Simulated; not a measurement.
## NaI (model cell, started as zinc blende): vibrational entropy S against temperature, fitted and tested on a withheld row

System: NaI (model cell, started as zinc blende), 1 Na and 1 I in the cell, space group F-43m. Cell as run: a = 4.991, b = 4.991, c = 4.991 Å, angles 60.0, 60.0, 60.0°, 2 atoms. From the study “NaI (model cell, started as zinc blende): phonons and vibrational spectra”.

Method: DFT PBEsol, scalar-relativistic, plane waves, PAW. Settings shared by all rows: cutoff 420 eV, 6×6×6 k-mesh, 2×2×2 q-mesh, fixed occupations. The program's warnings: phonon interpolation lacks quadrupole term. Without the field, the optical modes at Γ form one degenerate level at 140 cm⁻¹. With the macroscopic field of the longitudinal modes the top of the zone-centre spectrum lies at 177 cm⁻¹, against 140 cm⁻¹ without it. Spin-orbit coupling is left out, which can matter for the heavy elements here. The starting cell was built on a prototype and not taken from a measurement, so the phase need not exist. These are harmonic frequencies at zero temperature: anharmonic shifts, linewidths and thermal expansion are left out.

Harmonic thermodynamic functions per atom, from the density of states. Interpolated from a 2×2×2 q mesh.

Computed values, one withheld:

```tsv
temperature (K)	vibrational entropy S (J/mol-atom/K)
0	0.00
50	15.42
100	27.82
200	43.44
300	53.21
400	?
500	65.77
600	70.29
700	74.12
800	77.44
900	80.36
1000	82.99
```

**Question.** What vibrational entropy S should the row at temperature = 400 K hold? Fit a suitable law to the other rows.

**Law.** At high temperature the harmonic entropy is S = 3R [ln(T/θ₀) + 1] + b/T², with kθ₀ the geometric mean of ħω, so S − 3R ln T is a straight line in 1/T² (3R = 24.943 J/(mol K), T in K). Only rows from 300 K up are used. In symbols, S − 3R ln T = c0 + c1 (10⁴/T²), with vibrational entropy S in J/mol-atom/K.

**Fit.** Least squares on 7 rows: the means are 0.0338953 for 10⁴/T² and -89.2553 for S − 3R ln T; the sums about the means are Sxx = 0.00758787 and Sxy = 0.0189556. So c1 = Sxy/Sxx = 2.4981 and c0 = -89.2553 − c1 × 0.0338953 = -89.34.

```tsv
temperature (K)	10⁴/T²	S − 3R ln T	computed	fit	computed − fit
300	0.11111	-89.0617	53.21	53.209	0.001
500	0.04	-89.2435	65.77	65.773	-0.003
600	0.027778	-89.2712	70.29	70.291	-0.001
700	0.020408	-89.2862	74.12	74.117	0.003
800	0.015625	-89.2969	77.44	77.436	0.004
900	0.012346	-89.3149	80.36	80.366	-0.006
1000	0.01	-89.3129	82.99	82.988	0.002
```

The intercept is 3R (1 − ln θ₀), so θ₀ = exp(1 − c0/3R) = 97.7 K, or 67.9 cm⁻¹.

**Prediction.** At temperature = 400 K, 10⁴/T² = 0.0625, the fit gives S − 3R ln T = -89.1839, so the law predicts 60.264 J/mol-atom/K. The computed value is 60.26 J/mol-atom/K, within one unit of its last digit of the prediction. The row lies between fitted rows, so this is an interpolation.

Cost of the run (DFPT phonons and Raman tensors, PBEsol, NaI, 2 atoms, k-mesh 6×6×6, cutoff 420 eV, q-mesh 2×2×2): 2.4 min of wall time on 4 threads of Intel Xeon 6975P-C (Granite Rapids), shared host.

[Logs are printed without paths, hosts, clocks, repeated set-up lines and the standing remarks that a program may print on its own settings, such as how far it seeks lower states.]

[Hosts, paths, dates, database ids (printed as entryN), source tags and the programs' standing remarks are cut or masked in the printed files.]
